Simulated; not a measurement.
# InBi (model cell, started as layered BN type): following an unstable mode

Aim: this structure of InBi (model cell, started as layered BN type) is to be tested for unstable modes, and one is followed downhill.

Main program and level: unnamed code; DFT LDA, scalar-relativistic, plane waves, PAW.

The structure was built from a prototype and need not be the compound's stable phase.

## 1. The starting structure

It takes space group P6_3/mmc (No. 194, hexagonal). Conventional cell: a = 5.130 Å, b = 5.130 Å, c = 6.145 Å, α = 90.00°, β = 90.00°, γ = 120.00°. Nearest to In lie 5 Bi at 2.96 to 3.07 Å. Nearest to Bi lie 5 In at 2.96 to 3.07 Å. Farther neighbours are not listed.

## 2. The dispersion

The cell comes from relaxations at this level that are not shown. The mesh has a single point along some directions, so zone-edge points there are not solved. Linear response on a 2×2×1 q mesh gives force constants as far as a supercell of that size would.

input.yaml

```yaml
crystal:
  lattice:
    - [5.1301852764, -2.998e-06, 0.0]
    - [-2.5650900419, 4.4428722745, 0.0]
    - [0.0, 0.0, 6.1452766574]
  atoms:
    - { symbol: In, position: [0.3333333333, 0.6666666667, 0.25] }
    - { symbol: In, position: [0.6666666667, 0.3333333333, 0.75] }
    - { symbol: Bi, position: [0.6666666667, 0.3333333333, 0.25] }
    - { symbol: Bi, position: [0.3333333333, 0.6666666667, 0.75] }
kpoints:
  mp_grid: { grid: [10, 10, 6] }
hamiltonian:
  xc: lda
scf:
  occupations: { method: methfessel_paxton, width: 0.15 }
output:
  eigenvalues: true
phonons:
  method: dfpt
  qmesh: [2, 2, 1]
  temperatures: { t_max: 1000, t_step: 50 }
  qpath:
    path:
      - [[0.0, 0.0, 0.0], [0.5, 0.0, 0.0], [0.33333333, 0.33333333, 0.0], [0.0, 0.0, 0.0], [0.0, 0.0, 0.5], [0.5, 0.0, 0.5], [0.33333333, 0.33333333, 0.5], [0.0, 0.0, 0.5]]
      - [[0.5, 0.0, 0.5], [0.5, 0.0, 0.0]]
      - [[0.33333333, 0.33333333, 0.5], [0.33333333, 0.33333333, 0.0]]
    npoints: 10
```

On the command line:

```console
$ dft run input.yaml --threads 4 --pin off --max-ram 7168MiB --backend cpu --events-out ev --progress --plain --runs-dir out
```

Numbers of over 12 decimals in the logs are rounded to 6 here.

The log of the run:

```text
Engine: dft, aarch64-unknown-linux-gnu
Pseudopotentials: kind: paw
Pseudopotential: In, paw, valence charge 13, recommended cutoff 420 eV (normal), In.paw
Pseudopotential: Bi, paw, valence charge 15, recommended cutoff 420 eV (normal), Bi.paw
Functional definition: SPW92
  exchange = slater_x
  correlation = pw_c
Crystal: 4 atoms, lattice volume = 140.068 Å³
Basis set: ecut = 420 eV, 2739 PW (Γ), exchange–correlation on 72×72×96 points (8 copies of the dense FFT grid, shifted against one another)
Bands: 34, of which v1, the nominal top of the filled ones, is band 28 counted from 1 (27 counted from 0)
Symmetry: 24 space group operations
k-points: 56 of 600
Non-local potential: In, projectors of the file, l = 0: 2, l = 1: 2, l = 2: 2, l = 3: 2
Non-local potential: Bi, projectors of the file, l = 0: 2, l = 1: 2, l = 2: 2, l = 3: 2
PAW form: soft (Blöchl's): semilocal exchange-correlation on the pseudo side does not see the compensation charge
PAW frozen core: In, regenerated for the run's functional, and the local potential with it (the file was generated under x = pbe(κ = 0.804, μ = 0.219515), c = pbe(β = 0.066725))
PAW frozen core: Bi, regenerated for the run's functional, and the local potential with it (the file was generated under x = pbe(κ = 0.804, μ = 0.219515), c = pbe(β = 0.066725))
PAW one-centre angular grid: In, 590 points (default); XC on 64 Gauss nodes
PAW one-centre angular grid: Bi, 590 points (default); XC on 64 Gauss nodes
Initial density: superposition of atomic densities (neutral atoms: chi_scale 0, normalization atom), corrected by the library's trained network
Initial wavefunctions: pseudopotential atomic-orbital guess
Functional: x = slater, c = lda
SCF iter   1: F=—  HF=-35085.382744 eV  |F-HF|=—  |Δ(HF+E_count)|=         —  Δρ=5.81e-3  dr2=3.07e-2  ethr=1.77e-3  ⟨swp⟩=6.4  Hψ=8095  notcnv=0
preconditioner: auto → LDOS  [metal: Δε(μ)=0.016 eV  Ē_g=17.481 eV  σ=0.150 eV  W_gap=0.09  n_scr=22 (ndim 8)  ℏωp=23.5 eV  f_vac=0.116  D(μ)=2.64/eV (n_scr^D=20)  β→1.0]
SCF iter   2: F=—  HF=-35085.379021 eV  |F-HF|=—  |Δ(HF+E_count)|=   3.72e-3  S|Δr|=    0.00e0  Δρ=3.71e-3  dr2=1.39e-2  ethr=5.49e-5  ⟨swp⟩=2.2  Hψ=3835  notcnv=0
SCF iter   3: F=—  HF=-35085.372371 eV  |F-HF|=—  |Δ(HF+E_count)|=   6.65e-3  S|Δr|=    0.00e0  Δρ=5.45e-4  dr2=3.78e-4  ethr=2.49e-5  ⟨swp⟩=2.4  Hψ=3311  notcnv=0
SCF iter   4: F=—  HF=-35085.372271 eV  |F-HF|=—  |Δ(HF+E_count)|=   9.99e-5  S|Δr|=    0.00e0  Δρ=7.65e-5  dr2=1.50e-5  ethr=6.75e-7  ⟨swp⟩=2.0  Hψ=2843  notcnv=0
SCF iter   5: F=—  HF=-35085.372263 eV  |F-HF|=—  |Δ(HF+E_count)|=   8.58e-6  S|Δr|=    0.00e0  Δρ=2.78e-5  dr2=8.39e-7  ethr=2.68e-8  ⟨swp⟩=2.0  Hψ=3431  notcnv=0
SCF iter   6: F=—  HF=-35085.372270 eV  |F-HF|=—  |Δ(HF+E_count)|=   7.39e-6  S|Δr|=    0.00e0  Δρ=3.74e-6  dr2=2.21e-8  ethr=1.50e-9  ⟨swp⟩=2.0  Hψ=3411  notcnv=0
SCF iter   7: F=—  HF=-35085.372270 eV  |F-HF|=—  |Δ(HF+E_count)|=  4.37e-10  S|Δr|=    0.00e0  Δρ=8.26e-7  dr2=9.56e-10  ethr=3.95e-11  ⟨swp⟩=2.1  Hψ=3186  notcnv=0
SCF iter   8: F=-35085.372270 eV  HF=-35085.372270 eV  |F-HF|=7.28e-12  |Δ(HF+E_count)|=  8.00e-11  S|Δr|=    0.00e0  Δρ=6.70e-8  dr2=6.99e-12  ethr=1.00e-12  ⟨swp⟩=10.2  Hψ=12389  notcnv=0
SCF 1 converged in 8 iterations: F = -35085.372270 eV  dr2 = 6.99e-12
  greatest PAW one-centre occupation: 0.987 electrons in one spin orbital (limit 2), on the Bi atom at site 3 (counted from 0), in its partial waves of l = 2
phonons: the bands overlap, so this run is a metal and interpolates without the dipole-dipole term. If the crystal is really an insulator or semiconductor, its LO-TO splitting is missing
NSCF: frozen V_eff on 56 k-points
NSCF: frozen V_eff on 208 k-points
DFPT response loops at q = (0, 0, 0) (fractional): preconditioner auto → Kerker (q_TF=auto, 2.342 Å⁻¹) (partly filled bands, converged f_vac=0.112); β = 1.00, the filter's whole step (`scf.mixing.beta` (0.50) is not read by the response loops under this deck's `scf.mixing.preconditioner`; to damp them name `kerker` or `kerker_dos`, under which they read `scf.mixing.beta`, and type it under 1.00, their step now; both keys bind the ground state too); Broyden in place of MSR1
NSCF: frozen V_eff on 416 k-points
DFPT response loops at q = (0, -0.5, 0) (fractional): mixed as the last ones told, above
SCF converged after 8 iterations
Stability not checked: this state was not tested for a lower state beside it, because cold or Methfessel-Paxton smearing, or corrected tetrahedra, fill the levels in a way that the test cannot read (fill_not_monotonic; see scf.lower_state_search)
Free energy (F): -35085.372270 eV
Harris-Foulkes:  -35085.372270 eV  (|F-HF|=7.28e-12)
Internal energy: -35085.372880 eV  (E = F + TS)
E sigma→0 (E₀):  -35085.372423 eV
Entropy (-TS):   0.000610 eV (0.153 meV/atom)
Fermi energy:    7.649851 eV
Step filling:    the computed levels leave a gap of 0.0041 eV = 0.0 smearing widths at the electron count; against every level under it full and every level over it empty, smearing changes F+E_penalty+E_count by +1.457 meV and its σ→0 estimate by +1.304 meV
--- Per-component energies (eV) ---
  E_band       = -382.062952
  E_kinetic    = 1094.928138
  E_local      = -6176.906476  (includes V_loc(G=0)·N_el)
  E_nonlocal   = 1864.482895
  E_hartree    = 2253.824974
  E_xc         = -728.273769
  E_vxc        = -491.682680  (∫ρ·V_xc dr)
  E_paw        = -28734.135294  (= ΣΔE_a)
  E_vpaw       = -1180.533830  (= ΣTr[D̂ρ^β])
  E_aug_tail   = -0.001019  (compensation charges beyond the density's cutoff)
  E_ewald      = -4659.851631
  E_core_change = 0.559303  (= ΣΔE_core)
  E_smearing   = 0.000610  (= −TS)
  E_closure    = -0.000000  (closes the sum)
  Σ components = -35085.372270   (vs F -35085.372270, Δ=0.00e0)
--- Band table (eV; the first three rows and the last of 56) ---
  k-point 0: bands = [... 24 lower, 5.6814, 5.6814, 5.9525, 7.6435, 7.7147, 7.7147, 9.8628, 9.8628, ... 2 higher]
  k-point 1: bands = [... 24 lower, 5.2436, 5.7914, 5.7914, 7.5522, 7.5522, 8.6388, 9.8855, 9.8855, ... 2 higher]
  k-point 2: bands = [... 24 lower, 6.1070, 6.1070, 6.3984, 7.1180, 7.1180, 10.0085, 10.0825, 10.0825, ... 2 higher]
  k-point 55: bands = [... 24 lower, 4.8947, 4.8947, 8.4523, 8.4523, 10.1735, 10.1735, 10.5087, 10.5087, ... 2 higher]
--- Phonons (Γ-DFPT): 4 representative perturbations + reference (Σ response iterations 12) ---
  ASR residual: 6.747e-5 → 0.000e0 eV/Å²; symmetrization residual: 4.177e-5 eV/Å²
  ASR residual per site (eV/Å²): 6.75e-5 6.75e-5 1.83e-5 1.83e-5
  Γ frequencies (cm⁻¹): -13.22 -13.22 -13.12 0.00 0.00 0.00 100.45 110.02 127.92 127.92 130.54 130.54
--- Phonons (arbitrary-q DFPT): 2 irreducible q on the 2×2×1 mesh ---
  q = [0.0000, 0.0000, 0.0000] (star 1, of the zone-centre solve; hermiticity 1.75e-5, symmetrization 1.17e-6): -13.22 -13.22 -13.12 -0.00 0.00 0.00 100.45 110.02 127.92 127.92 130.54 130.54
  q = [0.0000, -0.5000, 0.0000] (star 3, 6 solved perturbations in 1080 linear systems a pass and spin channel, the states on 208 of 600 k-point pairs; hermiticity 3.02e-5, symmetrization 6.36e-6): -16.45 6.54 19.71 23.81 67.82 76.54 98.44 102.02 104.43 106.90 118.72 124.16
  sum rule: each row above includes the acoustic sum rule's correction from the zone centre's row sums; it moved no ω² by more than (0.40 cm⁻¹)²
  mesh force constants: q→R imaginary residual 2.03e-17; ASR residual 6.747e-5 → 0.000e0 eV/Å²; symmetrization residual 6.217e-15 eV/Å²
  interpolated dispersion: 93 rows × 12 modes
  density of states and harmonic sums: on the 14×14×10 q-mesh, interpolated from the force constants of a 2×2×1 supercell (no non-analytic term)
  largest difference from the sums on the solved wave vectors: F 3.09e-1 eV, S 4.29e-4 and C_V 1.19e-4 eV/K
  zero-point energy: 0.053970 eV/cell   skipped modes (ω ≤ 0): 159, of them read as no rigid motion or as one in doubt: 156 (8.663e-1 modes/cell left out, lowest -16.89 cm⁻¹)   left out of the sums: 7.23e-2 of the cell's modes: C_V's classical limit lies that fraction below 3 k_B per atom; for a crystal, a wire or a layer, F and S can be off by more, and a phonons.interpolated_qmesh denser along its periods is the remedy for the sampling
```

Elapsed: 3.6 min, on 4 threads of Arm Neoverse V2, shared host; peak memory 2.7 GiB.

Numbers from this step:

```yaml
volume_per_atom: 35.02 Å³
gap_on_the_k_mesh: 0 eV
sum_rule_residual_before_enforcement: 6.75e-5 eV/Å²
point_group: 6/mmm
highest_optical_mode_at_the_zone_centre_no_lo_to_term: 130.5 cm⁻¹
lowest_optical_zone_centre_mode: -13.22 cm⁻¹
lowest_mode_on_the_q_mesh_acoustic_modes_at_gamma_apart: -16.45 cm⁻¹
highest_frequency_at_a_solved_wavevector_no_lo_to_term_at_gamma: 130.5 cm⁻¹
```

Frequencies (cm⁻¹) solved at each irreducible wavevector; negative means imaginary. Frequencies by wavevector, by row:

| q in reciprocal lattice units | star | mode 1 | mode 2 | mode 3 | mode 4 | mode 10 | mode 11 | mode 12 |
| --- | --- | --- | --- | --- | --- | --- | --- | --- |
| 0 0 0 | 1 | -13.2 | -13.2 | -13.1 | 0 | 127.9 | 130.5 | 130.5 |
| 0 -0.5 0 | 3 | -16.4 | 6.5 | 19.7 | 23.8 | 106.9 | 118.7 | 124.2 |

Symmetry leaves 2 wavevectors to solve. The lowest mode among them, the acoustic zeros apart, lies at q = (0, -0.5, 0) and is imaginary, 16.4i cm⁻¹, so the energy falls along it.

## 3. The mode frozen in, largest atomic shift 0 Å

The mode followed lies at q = (0, -0.5, 0) with frequency 16.4i cm⁻¹, the softest among the wavevectors solved. At small amplitude the distorted cell has space group no. 57 by a symmetry search on the positions. The undistorted cell that holds it gives the zero of energy on the same k mesh.

System of this step: InBi (model cell, started as layered BN type). It takes space group P6_3/mmc (No. 194, hexagonal). The conventional cell has a = 5.130 Å, b = 5.130 Å, c = 6.145 Å, α = 90.00°, β = 90.00°, γ = 120.00°. In has 5 Bi at 2.96 to 3.07 Å nearest. Nearest to Bi lie 5 In at 2.96 to 3.07 Å. Farther neighbours are not listed.

input.yaml

```yaml
crystal:
  lattice:
    - [-5.1301852764, 2.998e-06, 0.0]
    - [0.0, 0.0, -6.1452766574]
    - [-5.1927e-06, -8.885741551, 0.0]
  atoms:
    - { symbol: In, position: [0.5, 0.75, 0.1666666667] }
    - { symbol: In, position: [0.0, 0.75, 0.6666666667] }
    - { symbol: In, position: [1.0, 0.25, 0.3333333333] }
    - { symbol: In, position: [0.5, 0.25, 0.8333333333] }
    - { symbol: Bi, position: [1.0, 0.75, 0.3333333333] }
    - { symbol: Bi, position: [0.5, 0.75, 0.8333333333] }
    - { symbol: Bi, position: [0.5, 0.25, 0.1666666667] }
    - { symbol: Bi, position: [0.0, 0.25, 0.6666666667] }
kpoints:
  mp_grid: { grid: [6, 6, 4] }
hamiltonian:
  xc: lda
scf:
  occupations: { method: methfessel_paxton, width: 0.15 }
output:
  forces: true
  stress: true
  eigenvalues: true
```

The log of the run:

```text
[...]
Crystal: 8 atoms, lattice volume = 280.136 Å³
Basis set: ecut = 420 eV, 5469 PW (Γ)
Bands: 68, of which v1, the nominal top of the filled ones, is band 56 counted from 1 (55 counted from 0)
Symmetry: 16 space group operations
[...]
k-points: 48 of 144
[...]
k-point 0: bands = [... 52 lower, 5.8318, 5.9569, 6.8739, 7.0603, 7.6483, 7.7197, 7.7227, 9.5440, ... 8 higher]
  k-point 1: bands = [... 52 lower, 6.2038, 6.2545, 6.9034, 7.1536, 7.4215, 7.6361, 8.3790, 9.5149, ... 8 higher]
  k-point 2: bands = [... 52 lower, 6.8253, 6.8253, 6.8599, 6.8599, 7.3924, 7.3924, 9.2069, 9.2069, ... 8 higher]
  k-point 47: bands = [... 52 lower, 7.2781, 7.2781, 7.2781, 7.2781, 9.2957, 9.2957, 9.2957, 9.2957, ... 8 higher]
[key lines of the parts left out:]
SCF converged after 7 iterations
Free energy (F): -70170.746021 eV
Fermi energy:    7.660798 eV
P = ⅓ Tr σ = 0.0387 GPa (0.387 kbar)
```

Elapsed: 9.8 s, on 4 threads; peak memory 1.1 GiB.

Numbers from this step:

```yaml
pressure: 0.03867 GPa
energy_from_the_undistorted_cell: 0 meV/atom
```

The run ends at a pressure of 0.04 GPa, with forces up to 0.031 eV/Å.

## 4. The mode frozen in, largest atomic shift 0.14 Å

The atoms are moved along the unstable eigenvector, the largest shift by 0.14 Å, with the cell fixed.

input.yaml, the sections that differ from step 3:

```yaml
crystal:
  lattice:
    - [-5.1301852764, 2.998e-06, 0.0]
    - [0.0, 0.0, -6.1452766574]
    - [-5.1927e-06, -8.885741551, 0.0]
  atoms:
    - { symbol: In, position: [0.4727105373, 0.75, 0.1666666667] }
    - { symbol: In, position: [0.0272894627, 0.75, 0.6666666667] }
    - { symbol: In, position: [1.0272894627, 0.25, 0.3333333333] }
    - { symbol: In, position: [0.4727105373, 0.25, 0.8333333333] }
    - { symbol: Bi, position: [0.9759086163, 0.75, 0.3333333333] }
    - { symbol: Bi, position: [0.5240913837, 0.75, 0.8333333333] }
    - { symbol: Bi, position: [0.5240913837, 0.25, 0.1666666667] }
    - { symbol: Bi, position: [-0.0240913837, 0.25, 0.6666666667] }
# kpoints, hamiltonian, scf, output: as in step 3
```

The log of the run:

```text
[...]
Crystal: 8 atoms, lattice volume = 280.136 Å³
Basis set: ecut = 420 eV, 5469 PW (Γ)
Bands: 68, of which v1, the nominal top of the filled ones, is band 56 counted from 1 (55 counted from 0)
Symmetry: 8 space group operations
[...]
k-points: 48 of 144
[...]
k-point 0: bands = [... 52 lower, 5.8963, 6.0574, 6.8044, 7.0148, 7.7239, 7.7575, 7.7691, 9.5155, ... 8 higher]
  k-point 1: bands = [... 52 lower, 6.2659, 6.2753, 6.8403, 7.1127, 7.4938, 7.6779, 8.4054, 9.4918, ... 8 higher]
  k-point 2: bands = [... 52 lower, 6.7995, 6.7995, 6.9257, 6.9257, 7.3934, 7.3934, 9.2083, 9.2083, ... 8 higher]
  k-point 47: bands = [... 52 lower, 7.2583, 7.2583, 7.2583, 7.2583, 9.2856, 9.2856, 9.2856, 9.2856, ... 8 higher]
[key lines of the parts left out:]
SCF converged after 7 iterations
Free energy (F): -70170.747727 eV
Fermi energy:    7.665005 eV
P = ⅓ Tr σ = -0.1047 GPa (-1.047 kbar)
```

Run time: 10 s. Hardware: 4 threads; peak memory 1.1 GiB; 41 s of CPU time.

This step gave:

| Quantity | Value |
| --- | --- |
| pressure | -0.1047 GPa |
| energy from the undistorted cell | -0.186 meV/atom |

The energy, extrapolated to zero smearing, is -0.19 meV/atom against the undistorted cell.

The run ends at a pressure of -0.10 GPa, with forces up to 0.079 eV/Å.

## 5. Energy along the mode, all amplitudes (two of the runs are shown above)

An imaginary frequency means negative curvature, so the energy should fall and then rise again as anharmonic terms take over.

This step gave:

| Quantity | Value |
| --- | --- |
| depth at the lowest point sampled | 0.186 meV/atom |
| largest atomic shift at that point | 0.14 Å |

Energy from the parent against largest atomic shift:

| largest atomic shift (Å) | energy from the parent (meV/atom) |
| --- | --- |
| 0.000 | 0 |
| 0.040 | -0.021 |
| 0.080 | -0.08 |
| 0.140 | -0.186 |
| 0.220 | -0.033 |
| 0.320 | 1.36 |
| 0.450 | 10.5 |

Displacement at unit largest shift by atom:

| atom | x (Å) | y (Å) | z (Å) | size |
| --- | --- | --- | --- | --- |
| In1 | 1.00 | 0.00 | 0.00 | 1.00 |
| In2 | -1.00 | 0.00 | 0.00 | 1.00 |
| In3 | -1.00 | 0.00 | 0.00 | 1.00 |
| In4 | 1.00 | 0.00 | 0.00 | 1.00 |
| Bi5 | 0.88 | 0.00 | 0.00 | 0.88 |
| Bi6 | -0.88 | 0.00 | 0.00 | 0.88 |
| Bi7 | -0.88 | 0.00 | 0.00 | 0.88 |
| Bi8 | 0.88 | 0.00 | 0.00 | 0.88 |

The lowest of the steps tried is at 0.14 Å, 0.186 meV/atom below the parent; the bottom of the well need not coincide with a step.

[end of part 1 of 3]

[Logs are printed without paths, hosts, clocks, repeated set-up lines and the standing remarks that a program may print on its own settings, such as how far it seeks lower states.]

[Hosts, paths, dates, database ids (printed as entryN), source tags and the programs' standing remarks are cut or masked in the printed files.]
